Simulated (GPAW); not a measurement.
## free-standing square Fe monolayer, spacing 2.394 A: which magnetic order is lowest

A self-consistent run ends on one state, which hangs on the start. Several orders of free-standing square Fe monolayer, spacing 2.394 A are started in GPAW and their energies compared.

Program: GPAW 26.7.0. Level of theory: LDA; plane waves with GPAW's PAW setups, scalar-relativistic. Results are calculated unless marked as measured.

## Step 1: Starting point

The cell holds 1 atom: 1 Fe. Cell: a = 2.394 Å, b = 2.394 Å, c = 14.000 Å, α = 90.0°, β = 90.0°, γ = 90.0°. model lattice. Vacuum lies along c.

As a file:

```cif
data_structure
_symmetry_space_group_name_H-M 'P 1'
_symmetry_Int_Tables_number 1
_cell_length_a 2.3940
_cell_length_b 2.3940
_cell_length_c 14.0000
_cell_angle_alpha 90.000
_cell_angle_beta 90.000
_cell_angle_gamma 90.000
_cell_volume 80.24
loop_
_atom_site_label
_atom_site_type_symbol
_atom_site_fract_x
_atom_site_fract_y
_atom_site_fract_z
_atom_site_occupancy
Fe1 Fe 0.00000 0.00000 0.50000 1
```

## Step 2: Run 1 (ferro +)

Parallel moments need no larger cell; this start tests for a ferromagnetic state only.

File order1.py:

```python
import json
import numpy as np
from ase import Atoms
from ase.parallel import paropen, parprint
from gpaw import GPAW

atoms = Atoms(['Fe'],
    cell=[[2.394, 0.0, 0.0],
         [0.0, 2.394, 0.0],
         [0.0, 0.0, 14.0]],
    scaled_positions=[[0.0, 0.0, 0.5]],
    pbc=True,
    magmoms=[2.8])
atoms.calc = GPAW(mode={'name': 'pw', 'ecut': 550},
    xc='LDA',
    kpts={'size': (12, 12, 1), 'gamma': True},
    occupations={'name': 'fermi-dirac', 'width': 0.05},
    convergence={'density': 1e-05, 'energy': 1e-05},
    maxiter=200,
    symmetry={'tolerance': 1e-4},
    txt='order1.txt')
e = atoms.get_potential_energy(force_consistent=True)
res = {'free_energy': e, 'energy_sigma0': atoms.get_potential_energy(), 'fermi_energy': atoms.calc.get_fermi_level()}
res['moments'] = atoms.get_magnetic_moments().tolist()
res['total'] = atoms.get_magnetic_moment()
parprint('site moments (muB):', np.round(res['moments'], 3))
parprint(f"total moment: {res['total']:.3f} muB")
parprint(f'free energy: {e:.6f} eV')
atoms.calc.write('order1.gpw')
with paropen('results.json', 'w') as f:
    json.dump(res, f)
```

On the command line:

```console
OMP_NUM_THREADS=1 python3 order1.py > order1.log
```

Numbers of over 12 decimals in the logs are rounded to 6 here.

Log:

```text
site moments (muB): [2.691]
total moment: 2.844 muB
free energy: -7.712580 eV

--- order1.txt ---
Input parameters:
  mode=PW(ecut=550),
  convergence={'density': 1e-05, 'energy': 1e-05},
  kpts=MonkhorstPack(size=(12, 12, 1), gamma=True),
  maxiter=200,
  occupations=Occupations(name='fermi-dirac', width=0.05),
  symmetry=Symmetry(tolerance=0.0001),
  xc=XC(name='LDA')

Diagonalizing LCAO Hamiltonian
Converting LCAO to pw mode
  .-----.
 *|     |
 ||     |
 ||     |
 ||     |
 ||     |
 ||     |
 ||     |
 ||     |
 Fe     |
 ||     |
 ||     |
 ||     |
 ||     |
 ||     |
 ||     |
 ||     |
 |.-----.
 *-----*

Atoms  # Å, Bohr magnetons
|   | symbol |        x |        y |        z |    initial magnetic moments |
|---|--------|----------|----------|----------|-----------------------------|
| 0 |     Fe | 0.000000 | 0.000000 | 7.000000 | ( 0.0000,  0.0000,  2.8000) |

Unit cell  # Å
| periodic |        x |        y |         z |   lengths |    angles |
|----------|----------|----------|-----------|-----------|-----------|
|      yes | 2.394000 | 0.000000 |  0.000000 |  2.394000 | 90.000000 |
|      yes | 0.000000 | 2.394000 |  0.000000 |  2.394000 | 90.000000 |
|      yes | 0.000000 | 0.000000 | 14.000000 | 14.000000 | 90.000000 |

Number of symmetries: 16

BZ-sampling:
  Number of BZ points: 144
  Number of IBZ points: 28

  Monkhorst-Pack size: [12, 12, 1]
  Monkhorst-Pack shift: [0.041667, 0.041667, 0.0]

K-points  # in reciprocal-cell coordinates
|     |                                coordinates |     weight |
|-----|--------------------------------------------|------------|
|   0 | ( -0.00000000,  -0.00000000,   0.00000000) | 0.00694444 |
|   1 | (  0.08333333,  -0.00000000,   0.00000000) | 0.02777778 |
|   2 | (  0.08333333,   0.08333333,   0.00000000) | 0.02777778 |
|   3 | (  0.16666667,  -0.00000000,   0.00000000) | 0.02777778 |
|   4 | (  0.16666667,   0.08333333,   0.00000000) | 0.05555556 |
|   5 | (  0.16666667,   0.16666667,   0.00000000) | 0.02777778 |
|   6 | (  0.25000000,  -0.00000000,   0.00000000) | 0.02777778 |
|   7 | (  0.25000000,   0.08333333,   0.00000000) | 0.05555556 |
|   8 | (  0.25000000,   0.16666667,   0.00000000) | 0.05555556 |
|   9 | (  0.25000000,   0.25000000,   0.00000000) | 0.02777778 |
| ... |                                            |            |
|  27 | (  0.50000000,   0.50000000,   0.00000000) | 0.00694444 |

Plane wave coefficients: 2417
Cutoff: 550.0 eV

Spin-components: 2 (collinear spins)
Bands:           9
Projectors:      6
Spin-degeneracy: 1
Datatype:        complex128

Parallelization:
  kpt:    1
  domain: 1
  band:   1

Density:
  Valence electrons: 8.0
  Components: 2
  Grid points: [14 14 80]
  Charge: 0.0  # |e|

Potential:
  Grid points: [14 14 80]

species:
  Fe:
    name:    Iron
    Z:       26.0
    valence: 8
    core:    18
    charge:  0.0  # [|e|]
    compensation charges:
      type: gauss
      rc: 0.33  # [Å]
      lmax: 2
    cutoffs:
      filter: 2.06  # [Å]
      core: 2.67  # [Å]
    projectors
    | kind |    occ | energy [eV] | rcut [Å] |
    |------|--------|-------------|----------|
    |   4s |  2.000 |      -5.481 |    1.164 |
    |   4p |  0.000 |      -1.431 |    1.058 |
    |   3d |  6.000 |      -7.753 |    1.058 |
    |    s |        |      21.730 |    1.164 |
    |    p |        |      25.780 |    1.058 |
    |    d |        |      19.459 |    1.058 |

    Using partial waves for Fe as LCAO basis

Reference energy: -34557.939371  # eV

eigensolver:
  PPCG
  Converge bands: occupied
  niter=2

density mixing:
  MSR1-Mixer
  Pratt-step length: 0.05
  Maximum mixing coefficient: 0.75
  Old densities: 10
  SVD Regularization: 0.005
  Good broyden scale: 1.0
  Trust region scale: 1.0
  Backstep threshold: 4.0
  History deletion threshold: 6.0
  Fourier metric: weight=20.0, sigma=0.015

occupation numbers:
  Fermi-Dirac:
    width: 0.0500  # eV

poisson solver:
  ecut: 4400.0  # eV

xc functional:
  name: None

convergence criteria:
- Maximum integral of absolute [dens]ity change: 1e-05 electrons / valence electron
- Maximum [total energy] change in last 3 cyles: 1e-05 eV / valence electron
- Maximum integral of absolute [eigenst]ate change: 4e-08 eV^2 / valence electron
maximum number of iterations: 200

SCF iterations
|iter     |      energy | eigst |  dens |  magmom |
|---------|-------------|-------|-------|---------|
|iter:   1|       0s |   -8.049030 | +0.48 |       |  +2.8044|
|iter:   2|       1s |   -7.933844 | -1.03 | -0.75 |  +2.8096|
|iter:   3|       1s |   -7.696790 | -0.93 | -0.80 |  +2.8675|
|iter:   4|       2s |   -7.695976 | -1.75 | -1.21 |  +2.8828|
|iter:   5|       2s |   -7.703235 | -2.37 | -1.58 |  +2.8742|
|iter:   6|       3s |   -7.706236 | -2.74 | -1.83 |  +2.8499|
|iter:   7|       3s |   -7.706344 | -3.60 | -2.67 |  +2.8458|
|iter:   8|       4s |   -7.706372 | -4.02 | -3.17 |  +2.8456|
|iter:   9|       4s |   -7.706394c| -4.40 | -3.41 |  +2.8440|
|iter:  10|       5s |   -7.706391c| -4.72 | -3.81 |  +2.8440|
|iter:  11|       5s |   -7.706394c| -5.06 | -4.35 |  +2.8440|
|iter:  12|       6s |   -7.706394c| -5.31 | -4.53 |  +2.8441|
|iter:  13|       6s |   -7.706394c| -5.61 | -4.92 |  +2.8441|
|iter:  14|       7s |   -7.706395c| -5.83 | -5.36c|  +2.8441|
|iter:  15|       7s |   -7.706395c| -6.13 | -5.39c|  +2.8441|
|iter:  16|       8s |   -7.706395c| -6.35 | -5.66c|  +2.8441|
|iter:  17|       8s |   -7.706395c| -6.67 | -5.78c|  +2.8441|
|iter:  18|       8s |   -7.706395c| -6.88 | -5.89c|  +2.8441|
|iter:  19|       9s |   -7.706395c| -7.15 | -6.15c|  +2.8441|
|iter:  20|       9s |   -7.706395c| -7.34 | -6.28c|  +2.8441|
|iter:  21|       9s |   -7.706395c| -7.57c| -6.40c|  +2.8441|

Converged in 21 steps
Energy contributions relative to reference atoms: (reference = -34557.939371)

Energy contributions:
  Kinetic:          10.152425
  Coulomb:          -8.342907
  Zero:             -0.012268
  External:          0.000000
  Xc:               -9.497460
  Entropy:          -0.012370
  Spinorbit:         0.000000
  ----------------------------
  Free energy:      -7.712580
  Extrapolated:     -7.706395

dipole moment: (-5.840467, -5.840467, -0.000070)  # |e|*Ang

Total magnetic moment: (0.000000, 0.000000, 2.844071)

Local magnetic moments
|        x |        y |        z |
|----------|----------|----------|
| 0.000000 | 0.000000 | 2.691382 |  # Fe   0

Fermi level: -2.665
Eigenvalues  # (at kpt = [-0.000, -0.000, 0.000])
| band index |      eig [eV] | occ [0-1] |      eig [eV] | occ [0-1] |
|------------|---------------|-----------|---------------|-----------|
|          0 |        -8.346 |     1.000 |        -7.609 |     1.000 |
|          1 |        -6.289 |     1.000 |        -4.340 |     1.000 |
|          2 |        -5.332 |     1.000 |        -3.058 |     1.000 |
|          3 |        -3.628 |     1.000 |        -2.131 |     0.000 |
|          4 |        -3.628 |     1.000 |        -0.971 |     0.000 |
|          5 |        -2.994 |     0.999 |        -0.971 |     0.000 |
|          6 |        -2.496 |     0.033 |        -0.154 |     0.000 |
|          7 |         1.681 |     0.000 |         1.804 |     0.000 |
|          8 |         2.749 |     0.000 |         2.797 |     0.000 |

No gap
No difference between direct/indirect transitions
```

It took 12 s on 1 MPI rank of AMD EPYC 9R45, shared host; peak memory 0.18 GiB.

Read from the output:

- magnetization: 2.844 μB
- final state: ferromagnetic
- largest moment: 2.691 μB

After 21 cycles the largest moment stands at 2.69 μB.

## Step 3: Order 2, typed as antiferro q=(1/2,1/2,0) +-

Another pattern of signs weighs the neighbour shells otherwise.

This order needs a doubled cell of 2 atoms. Its mesh is chosen so that both cells sample the same points.

File order2.py:

```python
import json
import numpy as np
from ase import Atoms
from ase.parallel import paropen, parprint
from gpaw import GPAW

atoms = Atoms(['Fe', 'Fe'],
    cell=[[4.788, 0.0, 0.0],
         [2.394, 2.394, 0.0],
         [0.0, 0.0, 14.0]],
    scaled_positions=[[0.0, 0.0, 0.5],
         [0.5, 0.0, 0.5]],
    pbc=True,
    magmoms=[2.8, -2.8])
atoms.calc = GPAW(mode={'name': 'pw', 'ecut': 550},
    xc='LDA',
    kpts={'size': (6, 12, 1), 'gamma': True},
    occupations={'name': 'fermi-dirac', 'width': 0.05},
    convergence={'density': 1e-05, 'energy': 1e-05},
    maxiter=200,
    symmetry={'tolerance': 1e-4},
    txt='order2.txt')
e = atoms.get_potential_energy(force_consistent=True)
res = {'free_energy': e, 'energy_sigma0': atoms.get_potential_energy(), 'fermi_energy': atoms.calc.get_fermi_level()}
res['moments'] = atoms.get_magnetic_moments().tolist()
res['total'] = atoms.get_magnetic_moment()
parprint('site moments (muB):', np.round(res['moments'], 3))
parprint(f"total moment: {res['total']:.3f} muB")
parprint(f'free energy: {e:.6f} eV')
atoms.calc.write('order2.gpw')
with paropen('results.json', 'w') as f:
    json.dump(res, f)
```

On the command line:

```console
OMP_NUM_THREADS=1 python3 order2.py > order2.log
```

Log:

```text
UserWarning: Initial realspace grid (27,20,80) inconsistent with symmetries.
UserWarning: Using symmetrized grid: (27,27,80).

site moments (muB): [ 2.269 -2.269]
total moment: 0.000 muB
free energy: -14.789317 eV

--- order2.txt ---
Input parameters:
  mode=PW(ecut=550),
  convergence={'density': 1e-05, 'energy': 1e-05},
  kpts=MonkhorstPack(size=(6, 12, 1), gamma=True),
  maxiter=200,
  occupations=Occupations(name='fermi-dirac', width=0.05),
  symmetry=Symmetry(tolerance=0.0001),
  xc=XC(name='LDA')

Diagonalizing LCAO Hamiltonian
Converting LCAO to pw mode

       Fe    Fe

Atoms  # Å, Bohr magnetons
|   | symbol |        x |        y |        z |    initial magnetic moments |
|---|--------|----------|----------|----------|-----------------------------|
| 0 |     Fe | 0.000000 | 0.000000 | 7.000000 | ( 0.0000,  0.0000,  2.8000) |
| 1 |     Fe | 2.394000 | 0.000000 | 7.000000 | ( 0.0000,  0.0000, -2.8000) |

Unit cell  # Å
| periodic |        x |        y |         z |   lengths |    angles |
|----------|----------|----------|-----------|-----------|-----------|
|      yes | 4.788000 | 0.000000 |  0.000000 |  4.788000 | 90.000000 |
|      yes | 2.394000 | 2.394000 |  0.000000 |  3.385627 | 90.000000 |
|      yes | 0.000000 | 0.000000 | 14.000000 | 14.000000 | 45.000000 |

Number of symmetries: 8

BZ-sampling:
  Number of BZ points: 72
  Number of IBZ points: 25

  Monkhorst-Pack size: [6, 12, 1]
  Monkhorst-Pack shift: [0.083333, 0.041667, 0.0]

Plane wave coefficients: 4773
Cutoff: 550.0 eV

Spin-components: 2 (collinear spins)
Bands:           14
Projectors:      12
Spin-degeneracy: 1
Datatype:        complex128

Parallelization:
  kpt:    1
  domain: 1
  band:   1

Density:
  Valence electrons: 16.0
  Components: 2
  Grid points: [27 27 80]
  Charge: 0.0  # |e|

Potential:
  Grid points: [27 27 80]

[... setups left out ...]
Reference energy: -69115.878741  # eV

eigensolver:
  PPCG
  Converge bands: occupied
  niter=2

density mixing:
  MSR1-Mixer
  Pratt-step length: 0.05
  Maximum mixing coefficient: 0.75
  Old densities: 10
  SVD Regularization: 0.005
  Good broyden scale: 1.0
  Trust region scale: 1.0
  Backstep threshold: 4.0
  History deletion threshold: 6.0
  Fourier metric: weight=20.0, sigma=0.015

occupation numbers:
  Fermi-Dirac:
    width: 0.0500  # eV

poisson solver:
  ecut: 4400.0  # eV

xc functional:
  name: None

convergence criteria:
- Maximum integral of absolute [dens]ity change: 1e-05 electrons / valence electron
- Maximum [total energy] change in last 3 cyles: 1e-05 eV / valence electron
- Maximum integral of absolute [eigenst]ate change: 4e-08 eV^2 / valence electron
maximum number of iterations: 200

SCF iterations
|iter     |      energy | eigst |  dens |  magmom |
|---------|-------------|-------|-------|---------|
|iter:   1|       0s |  -15.244170 | +0.49 |       |  -0.0000|
|iter:   2|       3s |  -15.075760 | -1.20 | -0.76 |  -0.0000|
|iter:   3|       6s |  -14.718161 | -0.86 | -0.81 |  +0.0000|
|iter:   4|       9s |  -14.727581 | -1.75 | -1.25 |  +0.0003|
|iter:   5|      12s |  -14.752117 | -2.22 | -1.55 |  -0.0069|
|iter:   6|      15s |  -14.758717 | -2.31 | -1.43 |  +0.0088|
|iter:   7|      17s |  -14.748842 | -2.67 | -1.33 |  +0.0002|
|iter:   8|      20s |  -14.749020 | -3.11 | -2.15 |  +0.0003|
|iter:   9|      23s |  -14.749665 | -3.49 | -2.38 |  +0.0004|
|iter:  10|      26s |  -14.749619 | -3.86 | -2.66 |  +0.0002|
|iter:  11|      29s |  -14.749643c| -4.28 | -3.12 |  +0.0002|
|iter:  12|      32s |  -14.749652c| -4.54 | -3.65 |  +0.0002|
|iter:  13|      35s |  -14.749660c| -4.86 | -3.80 |  +0.0003|
|iter:  14|      38s |  -14.749659c| -5.12 | -4.04 |  +0.0003|
|iter:  15|      40s |  -14.749659c| -5.35 | -4.28 |  +0.0003|
|iter:  16|      43s |  -14.749660c| -5.59 | -4.88 |  +0.0003|
|iter:  17|      46s |  -14.749660c| -5.81 | -4.80 |  +0.0003|
|iter:  18|      49s |  -14.749661c| -6.04 | -5.00c|  +0.0003|
|iter:  19|      52s |  -14.749661c| -6.25 | -5.41c|  +0.0003|
|iter:  20|      54s |  -14.749661c| -6.47 | -5.16c|  +0.0003|
|iter:  21|      57s |  -14.749661c| -6.66 | -5.37c|  +0.0003|
|iter:  22|      59s |  -14.749661c| -6.88 | -5.49c|  +0.0003|
|iter:  23|      61s |  -14.749661c| -7.06 | -5.53c|  +0.0003|
|iter:  24|      63s |  -14.749661c| -7.26 | -5.71c|  +0.0003|
|iter:  25|      64s |  -14.749661c| -7.41c| -5.53c|  +0.0003|

Converged in 25 steps
Energy contributions relative to reference atoms: (reference = -69115.878741)

Energy contributions:
  Kinetic:          10.977554
  Coulomb:          -9.112464
  Zero:             -0.013983
  External:          0.000000
  Xc:              -16.561111
  Entropy:          -0.079313
  Spinorbit:         0.000000
  ----------------------------
  Free energy:     -14.789317
  Extrapolated:    -14.749661

dipole moment: (-23.485070, -11.742521, -0.000140)  # |e|*Ang

Total magnetic moment: (0.000000, 0.000000, 0.000286)

Local magnetic moments
|        x |        y |         z |
|----------|----------|-----------|
| 0.000000 | 0.000000 |  2.269450 |  # Fe   0
| 0.000000 | 0.000000 | -2.269189 |  # Fe   1

Fermi level: -2.602
Eigenvalues  # (at kpt = [0.000, -0.000, 0.000])
| band index |      eig [eV] | occ [0-1] |      eig [eV] | occ [0-1] |
|------------|---------------|-----------|---------------|-----------|
|          0 |        -8.213 |     1.000 |        -8.213 |     1.000 |
|          1 |        -6.468 |     1.000 |        -6.467 |     1.000 |
|          2 |        -5.895 |     1.000 |        -5.895 |     1.000 |
|          3 |        -5.208 |     1.000 |        -5.208 |     1.000 |
|          4 |        -4.939 |     1.000 |        -4.939 |     1.000 |
|          5 |        -4.939 |     1.000 |        -4.939 |     1.000 |
|          6 |        -2.427 |     0.030 |        -2.427 |     0.030 |
|          7 |        -2.411 |     0.022 |        -2.411 |     0.022 |
|          8 |        -2.317 |     0.003 |        -2.317 |     0.003 |
|          9 |        -2.317 |     0.003 |        -2.317 |     0.003 |
|         10 |        -1.944 |     0.000 |        -1.944 |     0.000 |
|         11 |        -1.042 |     0.000 |        -1.042 |     0.000 |
|         12 |         1.745 |     0.000 |         1.745 |     0.000 |
|         13 |         3.275 |     0.000 |         3.275 |     0.000 |

No gap
No difference between direct/indirect transitions
```

Run time: 71 s. Hardware: 1 MPI rank; peak memory 0.32 GiB.

This step gave:

```yaml
magnetization: 0 μB
final_state: antiferromagnetic
largest_moment: 2.269 μB
```

It lies 318 meV a seeded atom over the first start, and its largest moment is 2.27 μB against 2.69 μB.

[end of part 1 of 2]

[Logs and program files are shortened in this print: banners, set-up blocks, solver, clock and traceback lines can be left out without a mark of their own.]

[Logs are printed without paths, hosts, clocks, repeated set-up lines and the standing remarks that a program may print on its own settings, such as how far it seeks lower states.]

[Hosts, paths, dates, database ids (printed as entryN), source tags and the programs' standing remarks are cut or masked in the printed files.]

[Where a cell is said to come from a database of computed structures, the database is the Materials Project.]
